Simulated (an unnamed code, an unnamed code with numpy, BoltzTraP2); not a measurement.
# Carriers in LiCuI2 (invented, CuAu-ordered zincblende type), part 3 of 3

Wanted: the gap, valleys, effective masses and constant-relaxation-time transport of LiCuI2 (invented, CuAu-ordered zincblende type).

unnamed code; DFT PBEsol, scalar-relativistic, plane waves, PAW.

So far, gap on the ground-state mesh (eV): step 2 (a first look on a coarse mesh) 1.71; step 3 (rough relaxation) 2.07; step 4 (relaxation) 2.08; step 5 (tight relaxation) 2.08; step 7 (curvature at the band edges) 2.08. Also hole density-of-states mass at 300 K (m_e): step 8 (Boltzmann transport at constant relaxation time) 2.52.

## (9) BoltzTraP2

BoltzTraP2 reads the same dense bands, as an independent check.

This step: DFT PBEsol, scalar-relativistic, plane waves, PAW; rigid bands, constant relaxation time (BoltzTraP2 26.3.1).

Started as:

```
$ btp2 -vv -n 2 interpolate -m 3 -e -0.11 -E 0.11 boltztrap.boltztrap
$ btp2 -vv -n 2 integrate interpolation.bt2 300:801:250
```

The job ended after 3.3 s (2 threads of Intel Xeon Platinum 8559C (Emerald Rapids), shared host; peak memory 0.75 GiB).

Resolved: 1.6 or more steps of the interpolation mesh to the thermal or Fermi wavevector, and some 400 points in the thermal shell; interpolated between the rows of .condtens and .halltens to the stated doping; y agrees with x. Transport, by row:

```
T (K)  doping (cm^-3, + holes)  mu - E_VBM (eV)  S x (uV/K)  S z (uV/K)  sigma/tau x (1/(Ω m s))  sigma/tau z (1/(Ω m s))  kappa_e/tau x (W/(m K s))  kappa_e/tau z (W/(m K s))  R_H xyz, B along z (cm³/C)  resolved by the mesh
  300                 -1.00e21            2.848       -23.1       -19.8                  6.38e19                  5.42e19                    4.59e14                    4.28e14                    -0.00411                    no
  300                 -3.00e20            2.594       -14.3       -20.1                  2.16e19                  2.30e19                    1.78e14                    1.40e14                     -0.0196                    no
  300                 -1.00e20            2.371       -46.5       -39.6                  1.00e19                  9.66e18                    5.61e13                    5.30e13                     -0.0561                    no
  300                 -3.00e19            2.221       -88.5       -83.1                  3.39e18                  3.18e18                    1.95e13                    1.73e13                      -0.198                    no
  300                 -1.00e19            2.143      -126.4      -133.3                  1.12e18                  9.79e17                    7.52e12                    6.77e12                      -0.631                    no
  300                 -1.00e18            2.057      -313.8      -316.2                  1.14e17                  9.82e16                    5.81e11                    5.29e11                        -6.5                    no
  300                  1.00e18           0.1206       623.7       629.6                  2.51e16                  1.45e16                    1.51e11                    8.93e10                        3.53                   yes
  300                  1.00e19           0.0603       425.9       432.9                  2.51e17                  1.45e17                    1.52e12                    8.86e11                       0.352                   yes
  300                  3.00e19           0.0302       332.9       341.5                  7.52e17                  4.34e17                    4.62e12                    2.61e12                       0.117                   yes
  300                  1.00e20          -0.0062       236.2       245.8                  2.47e18                  1.45e18                    1.57e13                    8.41e12                      0.0354                   yes
  300                  3.00e20          -0.0475       161.7         164                  7.05e18                  4.34e18                    4.65e13                    2.43e13                      0.0121                    no
  300                  1.00e21          -0.1135        97.4        83.9                  2.20e19                  1.34e19                    1.45e14                    7.46e13                     0.00375                   yes
  550                 -1.00e21            2.838       -48.8       -40.1                  6.24e19                  5.47e19                    8.70e14                    7.34e14                     -0.0041                    no
  550                 -3.00e20             2.58       -54.8       -55.5                  2.23e19                  2.08e19                    3.32e14                    2.85e14                     -0.0182                    no
  550                 -1.00e20            2.361       -69.4       -66.7                  9.09e18                  8.58e18                    1.14e14                    1.03e14                     -0.0606                    no
  550                 -3.00e19            2.205      -125.4      -127.4                  3.14e18                  2.88e18                    3.43e13                    3.16e13                      -0.205                    no
  550                 -1.00e19            2.116      -201.5      -205.8                  1.08e18                  9.76e17                    1.16e13                    1.05e13                      -0.625                    no
  550                 -1.00e18            1.988      -389.9      -394.5                  1.10e17                  9.79e16                    1.12e12                    1.01e12                       -6.32                    no
  550                  1.00e18           0.2726       723.3         708                  2.25e16                  1.28e16                    2.45e11                    9.79e10                        3.64                   yes
  550                  1.00e19            0.163       525.3       509.8                  2.25e17                  1.28e17                    2.46e12                    9.79e11                       0.364                   yes
  550                  3.00e19           0.1101       431.5       415.6                  6.73e17                  3.84e17                    7.37e12                    2.92e12                       0.121                   yes
  550                  1.00e20           0.0501       330.6       313.4                  2.23e18                  1.27e18                    2.45e13                    9.61e12                      0.0365                   yes
  550                  3.00e20            -0.01       243.5       222.2                  6.54e18                  3.71e18                    7.22e13                    2.79e13                      0.0122                   yes
  550                  1.00e21          -0.0912         159       126.5                  2.06e19                  1.11e19                    2.31e14                    8.50e13                     0.00367                   yes
  800                 -1.00e21            2.821       -72.6       -63.1                  6.15e19                  5.31e19                    1.29e15                    1.06e15                    -0.00411                   yes
  800                 -3.00e20             2.56       -82.9       -80.7                  2.21e19                  2.02e19                    4.90e14                    4.28e14                     -0.0179                    no
  800                 -1.00e20            2.345        -102       -99.8                  8.79e18                  8.17e18                    1.71e14                    1.54e14                     -0.0605                    no
  800                 -3.00e19             2.18        -168      -169.6                  2.97e18                  2.73e18                    4.96e13                    4.46e13                      -0.206                    no
  800                 -1.00e19            2.075      -250.2      -253.1                  1.03e18                  9.37e17                    1.62e13                    1.45e13                      -0.623                    no
  800                 -1.00e18            1.902      -442.4      -445.9                  1.05e17                  9.46e16                    1.59e12                    1.43e12                       -6.27                    no
  800                  1.00e18           0.4456       782.2       747.9                  2.04e16                  1.04e16                    2.90e11                    9.42e10                        3.58                   yes
  800                  1.00e19           0.2866         584       549.6                  2.04e17                  1.04e17                    2.90e12                    9.42e11                       0.358                   yes
  800                  3.00e19           0.2103       489.7       455.1                  6.10e17                  3.11e17                    8.70e12                    2.82e12                       0.119                   yes
  800                  1.00e20           0.1253       387.3       351.9                  2.02e18                  1.03e18                    2.88e13                    9.34e12                      0.0358                   yes
  800                  3.00e20           0.0439       296.2       258.7                  5.98e18                  2.99e18                    8.53e13                    2.75e13                      0.0119                   yes
  800                  1.00e21           -0.057       202.8       159.3                  1.91e19                  8.92e18                    2.72e14                    8.68e13                     0.00349                   yes
```

Where its mesh resolves the carriers it lies within 2 µV/K of the own sums, in the mean over directions.

## (10) What came out

* gap: 2.082 eV, direct
* valence-band maximum: Γ
* conduction-band minimum: Γ
* electron masses (mₑ): 0.223, 0.223, 0.25
* hole masses along [100], from the top branch down (mₑ): 4.13, 0.299, 0.975
* hole masses along [001], from the top branch down (mₑ): 1.45, 1.45, 0.492
* Seebeck coefficient at 300 K, n-type 1e19 cm⁻³ (x, y, z): -133, -133, -133 µV/K
* Seebeck coefficient at 300 K, p-type 1e19 cm⁻³ (x, y, z): 427, 427, 433 µV/K

In words: LiCuI2 (invented, CuAu-ordered zincblende type) has a direct gap of 2.08 eV at this level, from Γ to Γ, with conductivity masses of 0.23 mₑ (from the curvature) for electrons and 1.3 mₑ (thermal average) for holes. The conduction valley is nearly isotropic. The valence top is 2-fold degenerate, so holes have several branches whose masses depend on direction. At 1e20 cm⁻³ and 300 K the power factor over τ is larger for holes, by a factor of 10; equal relaxation times are assumed, which favours heavy bands. BoltzTraP2 and the finer own interpolation differ by 1 µV/K in the median over 5 shared points, 2 at most. Between 1e17 and 1e18 cm⁻³ the Seebeck coefficient of holes falls by 198 µV/K, the (k/e) ln 10 = 198 µV/K a decade of a non-degenerate gas. Semilocal functionals usually give gaps that are too small, and light masses that are too light along with them. Spin–orbit coupling is left out, which can shift and split bands of the heavier elements. The structure was built on a prototype and is not known to exist; its stability against other structures was not tested.

[Launcher and loader lines and one remark on files are left out of these logs.]

[Logs are printed without paths, hosts, clocks, repeated set-up lines and the standing remarks that a program may print on its own settings, such as how far it seeks lower states.]

[Hosts, paths, dates, database ids (printed as entryN), source tags and the programs' standing remarks are cut or masked in the printed files.]
